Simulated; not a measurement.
# linear Mg chain: one chain at several levels of theory, part 2 of 4

Wanted: the relaxed geometry and the open channels of the linear Mg chain, by several methods.

DFT PBE, plane waves, PAW; relaxation of a chain's period (the session's first sound run).

So far. Step 2 (Relaxation of atoms and period, level PBE, cutoff 420 …): The cell's length comes to 3.097 Å with no moment. That is +18 % against the start, more than a small adjustment.

**3. The perfect wire, level PBE, cutoff 420 eV**

This step: DFT PBE, plane waves, PAW; channels and complex bands of a perfect chain.

At the relaxed period the Bloch states of the perfect chain are found at each energy: those that move forward count the open channels, and those that decay describe how a disturbance dies away inside the wire itself. An energy step of 0.035 eV is under the 0.039 eV that the program asks for its thermal average at 300 K.

The input, input.yaml:

```yaml
crystal:
  lattice:
    - [7.5, 0.0, 0.0]
    - [0.0, 7.5, 0.0]
    - [0.0, 0.0, 3.0967894816]
  atoms:
    - { symbol: Mg, position: [0.5, 0.5, 0.0] }
kpoints:
  mp_grid: { grid: [1, 1, 26] }
  band_path: { path: ["Γ", Z], npoints: 60 }
scf:
  occupations: { method: fermi_dirac, width: 0.05 }
hamiltonian:
  xc: pbe
output:
  transmission:
    e_range: [-2, 2]
    de: 0.035
    kmesh: [1, 1]
    reduced_basis: true
    leads: [[0, 0]]
  dos: { projected: true, e_range: [-6, 4] }
  write_potential: true
  write_density: true
  volumetric_format: npy
  elf: true
```

The run is started by

```
dft run input.yaml --threads 4 --pin off --max-ram 8192MiB --backend cpu --events-out ev --progress --plain --runs-dir out
```

Numbers of over 12 decimals in the logs are rounded to 6 here.

What it wrote:

```text
[...]
Crystal: 1 atoms, lattice volume = 174.194 Å³
Basis set: ecut = 420 eV, 3427 PW (Γ)
Bands: 9, of which v1, the nominal top of the filled ones, is band 5 counted from 1 (4 counted from 0)
Symmetry: 16 space group operations
[...]
k-points: 14 of 26
[...]
SCF iter   1: F=—  HF=-1922.616920 eV  |F-HF|=—  |Δ(HF+E_count)|=         —  Δρ=2.39e-3  dr2=1.83e-2  ethr=1.77e-3  ⟨swp⟩=6.1  Hψ=961  notcnv=0
[...]
SCF iter   6: F=-1922.616180 eV  HF=-1922.616180 eV  |F-HF|=4.41e-9  |Δ(HF+E_count)|=   5.13e-7  Δρ=2.58e-6  dr2=1.04e-8  ethr=1.00e-9  ⟨swp⟩=1.1  Hψ=398  notcnv=0
SCF 1 converged in 6 iterations: F = -1922.616180 eV  dr2 = 1.04e-8
[...]
NSCF: frozen V_eff on 61 k-points
transmission: 4 of 24 steps passed
transmission: 8 of 24 steps passed
[...]
transmission: 24 of 24 steps passed
WARN: The output density's exchange-correlation potential varies sharply where the density is thin. Do not read a vacuum level from v_tot or v_xc, or from such a field of the output density. On a cell that repeats whose density bears no net charge and no dipole along the vacuum's axis use v_es (v_loc + v_h of the components); under efield.dipole_correction with no amplitude use v_es + v_field, which holds any externa [...]
Second SCF, for the conductance: iteration 1, dr2 3.982e-6 eV
Second SCF, for the conductance: iteration 2, dr2 9.618e-7 eV
Second SCF, for the conductance: iteration 3, dr2 2.203e-9 eV
transmission: 4 of 24 steps passed
transmission: 8 of 24 steps passed
[...]
transmission: 24 of 24 steps passed
SCF converged after 6 iterations
Free energy (F): -1922.616180 eV
[...]
Internal energy: -1922.615247 eV  (E = F + TS)
E sigma→0 (E₀):  -1922.615713 eV
Entropy (-TS):   -0.000933 eV (-0.933 meV/atom)
Fermi energy:    -1.064763 eV
[...]
--- Band table (eV; the first three rows and the last of 14) ---
[...]
--- Transmission ---
  basis      : 497 plane waves across, 4 finite elements along
  points     : 1, standing for a mesh of 1 x 1
  filling    : by a second SCF (3 iterations) under fermi_dirac of width 0.025852 eV on a mesh of 1 x 1 x 101, whose Fermi level is -1.050261 eV
  energies   : 115 from -2.000000 to 1.990000 eV about the Fermi level, 0.035000 eV apart; the leads are filled to 0.000000 eV, and channels, transmission and decay are at -0.005000 eV
  crystal 0  : Mg1, at the sites [0, 0], period 3.0968 Å: whole cells are its period
    offset         : up to 0.0000 Å between an atom of the period and one for which it stands
    filled         : 0.0 meV under the level at which it is neutral
    channels       : 0.000000e0 a spin
    conductance    : 5.2179e10 S/m² at 300 K; may be off by some 0.4 % by where its bands' edges are placed, 0.1 % from the distance to neutral
    slowest decay  : 0.0339 /Å at (0.0000, 0.0000)
```

The job ended after 15 s (4 threads of Arm Neoverse V2, shared host; peak memory 0.42 GiB; 52 s of CPU time).

This step gave:

```
energy at zero smearing                                         : -1922.6157 eV
channels at the energy nearest the Fermi level, one spin        : 0
conductance of the lead as this run defines it                  : 3.79e-4 G₀
slowest decay in the lead at the energy nearest the Fermi level : 0.0339 Å⁻¹
band gap                                                        : 0.4786 eV
```

The open channels of the lead, one spin by energy, zero at the Fermi level:

```tsv
energy (eV)	open channels of the lead, one spin
-2.00	1
-1.90	1
-1.79	1
-1.69	1
-1.58	1
-1.48	1
-1.37	1
-1.23	1
-1.12	1
-1.02	1
-0.92	1
-0.81	1
-0.70	1
-0.60	1
-0.49	1
-0.39	1
-0.28	1
-0.18	0
-0.07	0
-0.01	0
0.07	0
0.17	0
0.28	2
0.38	3
0.48	3
0.59	3
0.69	3
0.80	3
0.91	3
1.01	3
1.11	3
1.22	3
1.36	3
1.47	3
1.57	3
1.68	4
1.78	4
1.89	4
1.99	4
```

The slowest values at each energy, most degenerate partners merged, listed up to 1.5 1/Å. Im kz of the slowest decaying states against energy, zero at the Fermi level:

```tsv
energy (eV)	decay 1 (Å⁻¹)	decay 2 (Å⁻¹)	decay 3 (Å⁻¹)	decay 4 (Å⁻¹)
-2.0000	0.790	0.975	1.10	1.28
-1.7550	0.746	0.942	1.07	1.25
-1.5100	0.700	0.908	1.04	1.23
-1.2650	0.650	0.872	1.01	1.20
-0.9850	0.588	0.830	0.968	1.17
-0.7400	0.527	0.790	0.934	1.14
-0.4950	0.459	0.749	0.899	1.11
-0.2500	0.378	0.705	0.862	1.08
-0.0050	0.0339	0.275	0.658	0.824
0.2400	0.0219	0.0907	0.607	0.784
0.4850	0.552	0.742	0.992	1.08
0.7650	0.481	0.690	0.954	1.04
1.0100	0.408	0.642	0.919	1.01
1.2550	0.319	0.590	0.884	0.978
1.5000	0.193	0.532	0.846	0.944
1.7450	0.468	0.807	0.908	0.970
```

The electronic bands at the labelled points (eV, zero at the Fermi level):

```tsv
point	band 5	band 6	band 7	band 8	band 9
Γ	-3.79	0.28	0.28	1.65	2.59
halfway	-2.81	1.22	1.22	2.59	3.57
Z	-0.19	0.31	3.71	3.71	4.39
```

The electronic bands as a text plot (rows in eV, shown from -3.8 to 2.6 only):

```
    2.5 |                        ++++           ++ ++
    2.2 |                  ++++++               +++
    1.9 |           +++++++                  +++   ++
    1.7 |+++++++++++                     ++++        ++
    1.4 |                            ++++              ++
    1.1 |                         +++                    ++
    0.9 |                   ++++++                         ++
    0.6 |             ++++++                                 ++
    0.3 |+++++++++++++                                         ++
    0.1 |
   -0.2 |                                                      **
   -0.5 |                                                   ***
   -0.7 |                                                 **
   -1.0 |                                              ***
   -1.3 |                                            **
   -1.5 |                                          **
   -1.8 |                                       ***
   -2.1 |                                    ***
   -2.3 |                                 ***
   -2.6 |                             ****
   -2.9 |                          ***
   -3.1 |                     *****
   -3.4 |              *******
   -3.7 |**************
         Γ                                                      Z
```

Electrostatic potential energy in the ca plane at fractional y = 0.500, with atoms of Mg within 0.2 Å of it. With pseudopotentials it is smooth inside the atoms' cores, unlike the true potential.

Ten even steps from '0' (-61 eV) to '9' (1 eV), each cell a mean:
```
9999999999999999
9999999999999999
9999999999999999
9999999999999999
9999999999999999
9999999999999999
9999999999999999
9999999999999999
8888999999999888
5567899999998765
0025789999987520
0003789999987300
0015789999987510
3357889999988753
7788999999999887
8899999999999998
9999999999999999
9999999999999999
9999999999999999
9999999999999999
9999999999999999
9999999999999999
9999999999999999
9999999999999999
```
Columns run along c (3.1 Å; values clipped at the 3rd and 97th percentile), rows up along a (7.5 Å). Atoms in or near the plane, at fractional coordinates: Mg at (0.00, 0.50).

Valence density in the ca plane at fractional y = 0.500, with atoms of Mg within 0.2 Å of it. It is the smooth field of the valence electrons, not physical close to the nuclei.

Ten steps, logarithmic in the rise over the least value, from '_' (0 e/Å³) to '@' (29 e/Å³), each cell a mean:
```
________________________________
________________________________
________________________________
________________________________
________________________________
________________________________
________________________________
________________________________
________________________________
--::..______________________..::
%%##++::..______________..::++##
@@@@##==..______________..==##@@
@@%%**--..______________..--**%%
++++--..__________________..--++
..______________________________
________________________________
________________________________
________________________________
________________________________
________________________________
________________________________
________________________________
________________________________
________________________________
```
Columns run along c (3.1 Å), rows up along a (7.5 Å). Atoms in or near the plane, at fractional coordinates: Mg at (0.00, 0.50).

ELF in the ca plane at fractional y = 0.500, with atoms of Mg within 0.2 Å of it. It is the smooth field of the valence electrons, not physical close to the nuclei.

Ten even steps from '_' (0.01) to '@' (0.98), each cell a mean:
```
________________________________
________________________________
________________________________
................................
::::::::::--------------::::::::
--======++++++++++++++++++======
==++++****##############****++++
::--==++##%%%%@@@@@@%%%%##++==--
____..::++%%@@@@@@@@@@%%++::..__
::::..__..++@@@@@@@@@@++..__..::
--====::__::##@@@@@@##::__::====
::::==--....**@@@@@@**....--==::
----==::__..##@@@@@@##..__::==--
----::..__--%%@@@@@@%%--__..::--
______..--##@@@@@@@@@@##--..____
..::::==**%%@@@@@@@@@@%%**==::::
====++**####%%%%%%%%%%####**++==
======++++**************++++====
::::--------==========--------::
............::::::::::..........
______________......____________
________________________________
________________________________
________________________________
```
Columns run along c (3.1 Å), rows up along a (7.5 Å). Atoms in or near the plane, at fractional coordinates: Mg at (0.00, 0.50).

By hand: the program gives 5.2179 × 10^10 S/m² over the cell's cross-section of 56.25 Å² = 5.625 × 10^-19 m², so one cell conducts 2.935 × 10^-8 S. Divided by G0 = 2e²/h = 7.748 × 10^-5 S this is 3.8e-4 G0, a resistance of 34071 kΩ.

At the computed energy nearest the Fermi level there are 0 channels a spin, and the thermal average gives 3.8e-4 G₀; the gap is 0.48 eV.

**4. The relaxed wire**

This step: DFT LDA, plane waves, PAW; relaxation of a chain's period.

The relaxation is repeated under another functional. LDA has no gradient terms and tends to overbind, so it marks the short end of the likely bond lengths.

The input, input.yaml:

```yaml
crystal:
  lattice:
    - [7.5, 0.0, 0.0]
    - [0.0, 7.5, 0.0]
    - [0.0, 0.0, 2.6226]
  atoms:
    - { symbol: Mg, position: [0.5, 0.5, 0.0], spin: 0.5 }
magnetization:
  spin_polarized: true
kpoints:
  mp_grid: { grid: [1, 1, 31] }
scf:
  occupations: { method: fermi_dirac, width: 0.05 }
hamiltonian:
  xc: lda
relax:
  cell: { fix: [a, b, alpha, beta, gamma] }
  max_steps: 60
```

What it wrote:

```text
[...]
Crystal: 1 atoms, lattice volume = 147.521 Å³
Basis set: ecut = 420 eV, 2913 PW (Γ)
Bands: 10, of which v1, the nominal top of the filled ones, is band 5 counted from 1 (4 counted from 0)
Symmetry: 16 space group operations
[...]
k-points: 16 of 31
[...]
Starting moments: Σ|m| = 0.5 μB on 1 of 1 site
[...]
-0.258101       0.000000       0.000000
        0.000000      -0.258101       0.000000
        0.000000       0.000000       0.008974
  P = ⅓ Tr σ = -0.1691 GPa (-1.691 kbar)
--- Relaxed structure (6 steps of the walk, 6 accepted, 2 SCFs on fresh bases) ---
[...]
cell:  # Å, volume = 171.6120 Å³
    - [7.5, 0.0, 0.0]
    - [0.0, 7.5, 0.0]
    - [0.0, 0.0, 3.050879]
  atoms:
    - { symbol: Mg, position: [0.5, 0.5, 0.0] }
[key lines of the parts left out:]
SCF converged after 5 iterations
Magnetization: -0.0000 μB (5.0000 up, 5.0000 down)
Free energy (F): -1900.228432 eV
Fermi energy:    -1.195133 eV
```

The job ended after 5.5 s (4 threads; peak memory 0.34 GiB).

Relaxation path:

```tsv
step	energy less that of the first step (eV)	largest force component (eV/Å)	pressure (GPa)	volume (Å³)
1	0.0000	0.0000	1.08	147.52
2	-0.1228	0.0000	0.57	154.72
3	-0.1926	0.0000	0.19	161.91
4	-0.2200	0.0000	-0.11	169.28
5	-0.2210	0.0000	-0.16	170.88
6*	-0.2224	0.0000	-0.15	170.88
7	-0.2226	0.0000	-0.17	171.61
8*	-0.2226	0.0000	-0.17	171.61
```

Relaxation steps marked * repeat the geometry before them on a plane-wave basis chosen anew for their cell, so energy and pressure can jump there.

```tsv
cell as run	before	after	change
c (Å)	2.623	3.051	+16.3 %
```

The relaxed structure:

```cif
data_structure
_symmetry_space_group_name_H-M 'P 1'
_symmetry_Int_Tables_number 1
_cell_length_a 7.5000
_cell_length_b 7.5000
_cell_length_c 3.0509
_cell_angle_alpha 90.000
_cell_angle_beta 90.000
_cell_angle_gamma 90.000
_cell_volume 171.61
loop_
_atom_site_label
_atom_site_type_symbol
_atom_site_fract_x
_atom_site_fract_y
_atom_site_fract_z
_atom_site_occupancy
Mg1 Mg 0.50000 0.50000 0.00000 1
```

The cell's length comes to 3.051 Å, -1.5 % against the first run, with no moment. That is +16 % against the start, more than a small adjustment.

The cell grew by 16.3 % in its periodic edges.

**5. Bands of the perfect wire, level LDA, cutoff 420 eV**

This step: DFT LDA, plane waves, PAW; channels and complex bands of a perfect chain.

The channels are counted again under LDA, at the period that it gave.

The input, input.yaml:

```yaml
crystal:
  lattice:
    - [7.5, 0.0, 0.0]
    - [0.0, 7.5, 0.0]
    - [0.0, 0.0, 3.0508793963]
  atoms:
    - { symbol: Mg, position: [0.5, 0.5, 0.0] }
kpoints:
  mp_grid: { grid: [1, 1, 27] }
  band_path: { path: ["Γ", Z], npoints: 60 }
scf:
  occupations: { method: fermi_dirac, width: 0.05 }
hamiltonian:
  xc: lda
output:
  transmission:
    e_range: [-2, 2]
    de: 0.035
    kmesh: [1, 1]
    reduced_basis: true
    leads: [[0, 0]]
  dos: { projected: true, e_range: [-6, 4] }
```

What it wrote:

```text
[...]
Crystal: 1 atoms, lattice volume = 171.612 Å³
Basis set: ecut = 420 eV, 3363 PW (Γ)
Bands: 9, of which v1, the nominal top of the filled ones, is band 5 counted from 1 (4 counted from 0)
Symmetry: 16 space group operations
[...]
k-points: 14 of 27
[...]
--- Band table (eV; the first three rows and the last of 14) ---
[...]
--- Transmission ---
  basis      : 497 plane waves across, 4 finite elements along
  points     : 1, standing for a mesh of 1 x 1
[...]
crystal 0  : Mg1, at the sites [0, 0], period 3.0509 Å: whole cells are its period
[...]
filled         : 0.1 meV over the level at which it is neutral
    channels       : 0.000000e0 a spin
[...]
slowest decay  : 0.0309 /Å at (0.0000, 0.0000)
[key lines of the parts left out:]
SCF converged after 6 iterations
Free energy (F): -1900.228693 eV
Fermi energy:    -1.204462 eV
```

Wall time 13 s (4 threads); peak memory 0.41 GiB; 46 s of CPU time.

The open channels of the lead, one spin by energy, zero at the Fermi level:

```tsv
energy (eV)	open channels of the lead, one spin
-2.000	1
-1.790	1
-1.615	1
-1.405	1
-1.195	1
-0.985	1
-0.810	1
-0.600	1
-0.390	1
-0.215	1
-0.005	0
0.205	0
0.415	3
0.590	3
0.800	3
1.010	3
1.185	3
1.395	3
1.605	4
1.815	4
```

At the computed energy nearest the Fermi level there are 0 channels a spin, and the thermal average gives 0.00240 G₀; the gap is 0.38 eV.

**6. Relaxing the period, cutoff 500 eV**

This step: DFT r2SCAN, plane waves, PAW; relaxation of a chain's period.

The relaxation is repeated under another functional. r2SCAN also reads the kinetic-energy density; it often gives larger moments and wider gaps than PBE, at a higher cost. Against the first PBE run of this kind, the cutoff is 500 eV against 420.

The input, input.yaml:

```yaml
crystal:
  lattice:
    - [7.5, 0.0, 0.0]
    - [0.0, 7.5, 0.0]
    - [0.0, 0.0, 2.6226]
  atoms:
    - { symbol: Mg, position: [0.5, 0.5, 0.0], spin: 0.5 }
magnetization:
  spin_polarized: true
kpoints:
  mp_grid: { grid: [1, 1, 31] }
scf:
  occupations: { method: fermi_dirac, width: 0.05 }
hamiltonian:
  xc: r2scan
relax:
  cell: { fix: [a, b, alpha, beta, gamma] }
  max_steps: 60
```

What it wrote:

```text
[...]
Crystal: 1 atoms, lattice volume = 147.521 Å³
Basis set: ecut = 500 eV, 3761 PW (Γ), exchange–correlation on 240×240×80 points (64 copies of the dense FFT grid, shifted against one another)
Bands: 10, of which v1, the nominal top of the filled ones, is band 5 counted from 1 (4 counted from 0)
Symmetry: 16 space group operations
[...]
-0.269063       0.000000       0.000000
        0.000000      -0.269063       0.000000
        0.000000       0.000000       0.001333
  P = ⅓ Tr σ = -0.1789 GPa (-1.789 kbar)
--- Relaxed structure (6 steps of the walk, 6 accepted, 1 SCFs on fresh bases) ---
[...]
cell:  # Å, volume = 172.7539 Å³
    - [7.5, 0.0, 0.0]
    - [0.0, 7.5, 0.0]
    - [0.0, 0.0, 3.071180]
  atoms:
    - { symbol: Mg, position: [0.5, 0.5, 0.0] }
[key lines of the parts left out:]
SCF converged after 8 iterations
Magnetization: -0.0000 μB (5.0000 up, 5.0000 down)
Free energy (F): -1925.051288 eV
Fermi energy:    -1.072158 eV
```

Wall time 26 s (4 threads); peak memory 0.75 GiB.

The steps of the relaxation:

```tsv
step	energy less that of the first step (eV)	largest force component (eV/Å)	pressure (GPa)	volume (Å³)
1	0.0000	0.0000	1.26	147.52
2	-0.1530	0.0000	0.77	154.71
3	-0.2478	0.0000	0.31	161.90
4	-0.2878	0.0000	-0.04	169.10
5	-0.2921	0.0000	-0.16	172.15
6	-0.2922	0.0000	-0.18	172.75
7*	-0.2927	0.0000	-0.18	172.75
```

Relaxation steps marked * repeat the geometry before them on a plane-wave basis chosen anew for their cell, so energy and pressure can jump there.

```tsv
cell as run	before	after	change
c (Å)	2.623	3.071	+17.1 %
```

The relaxed structure:

```
Mg
1.0
     7.50000    0.00000    0.00000
     0.00000    7.50000    0.00000
     0.00000    0.00000    3.07118
Mg
1
Direct
  0.50000 0.50000 0.00000
```

The cell's length comes to 3.071 Å, -0.8 % against the first run, with no moment. That is +17 % against the start, more than a small adjustment.

The cell grew by 17.1 % in its periodic edges.

(Continued in part 3 of 4.)

[Logs are printed without paths, hosts, clocks, repeated set-up lines and the standing remarks that a program may print on its own settings, such as how far it seeks lower states.]

[Hosts, paths, dates, database ids (printed as entryN), source tags and the programs' standing remarks are cut or masked in the printed files.]
